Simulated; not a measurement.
Computed results, one entry a study.

```cif
data_csbise3
_symmetry_space_group_name_H-M 'Pm-3m'
_symmetry_Int_Tables_number 221
_cell_length_a 5.6458
_cell_length_b 5.6458
_cell_length_c 5.6458
_cell_angle_alpha 90.000
_cell_angle_beta 90.000
_cell_angle_gamma 90.000
_cell_volume 179.96
loop_
_atom_site_label
_atom_site_type_symbol
_atom_site_symmetry_multiplicity
_atom_site_Wyckoff_symbol
_atom_site_fract_x
_atom_site_fract_y
_atom_site_fract_z
_atom_site_occupancy
Cs1 Cs 1 a 0.00000 0.00000 0.00000 1
Bi1 Bi 1 b 0.50000 0.50000 0.50000 1
Se1 Se 3 c 0.50000 0.50000 0.00000 1
_calc_subject 'CsBiSe3 (model cell, started as cubic perovskite with Bi in the octahedra): phonons and vibrational spectra'
_calc_method 'DFT PBE, scalar-relativistic, plane waves, PAW; PAW set soft_1'
_calc_program 'unnamed code'
_calc_settings_of_one_run 'cutoff 420 eV, 6×6×6 k-mesh, 2×2×2 q-mesh, Methfessel-Paxton occupations, smearing width 0.2 eV, PAW set soft 1'
_calc_cost '5 runs, 8.1 min in all on 4 threads of Arm Neoverse V1, shared host (the runs of this entry)'
_calc_notes 'The structure was built from a prototype and need not be the compound’s stable phase. The program’s warnings: vibrations at or below zero. With no gap, or one that is small against the smearing, the frequencies hang on the k mesh and the smearing, most of all near Kohn anomalies. Spin-orbit coupling is left out, which can matter for the heavy elements here. The starting cell was built on a prototype and not taken from a measurement, so the phase need not exist. These are harmonic frequencies at zero temperature: anharmonic shifts, linewidths and thermal expansion are left out.'
_calc_space_group_after_relaxation_within_0p01_a 'Pm-3m'
_calc_volume_per_atom '36.0 Å³'
_calc_electronic_character 'no gap on this mesh'
_calc_highest_optical_mode_at_the_zone_centre_no_lo_to_term '70.1 cm⁻¹'
_calc_lowest_optical_zone_centre_mode '-48.0 cm⁻¹'
_calc_lowest_mode_on_the_q_mesh_acoustic_modes_at_gamma_apart '-58.6 cm⁻¹'
_calc_highest_frequency_on_the_path_or_at_a_solved_wavevector '146 cm⁻¹'
_calc_imaginary_modes_on_the_2x2x2_q_mesh 'yes'
```

[Logs are printed without paths, hosts, clocks, repeated set-up lines and the standing remarks that a program may print on its own settings, such as how far it seeks lower states.]

[Hosts, paths, dates, database ids (printed as entryN), source tags and the programs' standing remarks are cut or masked in the printed files.]
